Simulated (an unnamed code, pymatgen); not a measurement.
# What does Sr₂MgP₂ look like in a diffractometer?

Space group P-3m1 (no. 164), a = 4.8886 Å, c = 6.3294 Å.

```csv
site,atom,x,y,z
2d,Sr,2/3,1/3,0.2941
2d,P,2/3,1/3,0.8013
1a,Mg,0,0,0
```

The structure is made up (other elements in a known structure type) and was relaxed with DFT (PBEsol) in that symmetry; it need not be stable.

Give the powder pattern for neutrons of λ = 1.909 Å, 2θ from 10° to 95° (all lines; no thermal factor).

```csv
2θ (°),d (Å),I,hkl
17.347,6.3294,5.4,001
26.059,4.2336,14.8,100
31.477,3.5190,19.3,101
35.109,3.1647,13.4,002
44.242,2.5348,91.3,012
45.972,2.4443,100.0,110
49.494,2.2802,4.6,111
53.605,2.1168,4.0,200
53.797,2.1098,1.6,003
56.779,2.0075,6.9,021
59.131,1.9345,32.8,112
60.726,1.8883,4.3,013
65.706,1.7595,48.5,202
73.240,1.6002,5.1,210
73.402,1.5971,5.9,113
74.202,1.5823,3.9,004
75.943,1.5514,9.1,211
79.397,1.4943,3.0,203
80.178,1.4822,37.9,104
83.890,1.4280,72.2,122
85.121,1.4112,41.7,300
87.733,1.3774,2.1,301
91.876,1.3283,18.7,114
```

The strongest lines are 110 at 45.97°, 012 at 44.24° and 122 at 83.89°. Calculated with pymatgen: kinematic powder neutron diffraction, constant wavelength, bound coherent scattering lengths of natural elements, Lorentz factor 1/(sin² θ cos θ), nuclear scattering alone. In this Laue class inequivalent planes fall at the same angle; a line is named by one strong member, which may differ between radiations.

Intensity goes as |F|² × multiplicity × Lorentz factor, with F = Σ b exp(−B s²) × Σ exp 2πi(hx + ky + lz) over the elements, s = sin θ/λ (b in fm):

| hkl | s (Å⁻¹) | Sr: b·T × phase sum | P: b·T × phase sum | Mg: b·T × phase sum | abs F | m | L | I |
| --- | --- | --- | --- | --- | --- | --- | --- | --- |
| 110 | 0.205 | 7.02 × (2.00) | 5.13 × (2.00) | 5.38 × (1.00) | 29.7 | 6 | 7.1 | 100.0 |
| 001 | 0.079 | 7.02 × (-0.55) | 5.13 × (0.63) | 5.38 × (1.00) | 4.8 | 2 | 44.5 | 5.4 |
| 200 | 0.236 | 7.02 × (-1.00) | 5.13 × (-1.00) | 5.38 × (1.00) | 6.8 | 6 | 5.5 | 4.0 |

For 110, |F| is 100 % of what all atoms in phase would give; for 001 it is 16 %.

What the underlying runs cost (Sr2MgP2), all on 4 threads of AMD EPYC 7B13 (Zen 3), shared host:

| program | run | level | atoms | k-mesh | cutoff | wall time |
| --- | --- | --- | --- | --- | --- | --- |
| pymatgen | neutron powder pattern | – | – | – | – | 1.8 s |
| unnamed code | cell relaxation | PBEsol | 5 | 6×6×4 | 420 eV | 12 s |

[Logs are printed without paths, hosts, clocks, repeated set-up lines and the standing remarks that a program may print on its own settings, such as how far it seeks lower states.]

[A formula made up here can match a known compound.]
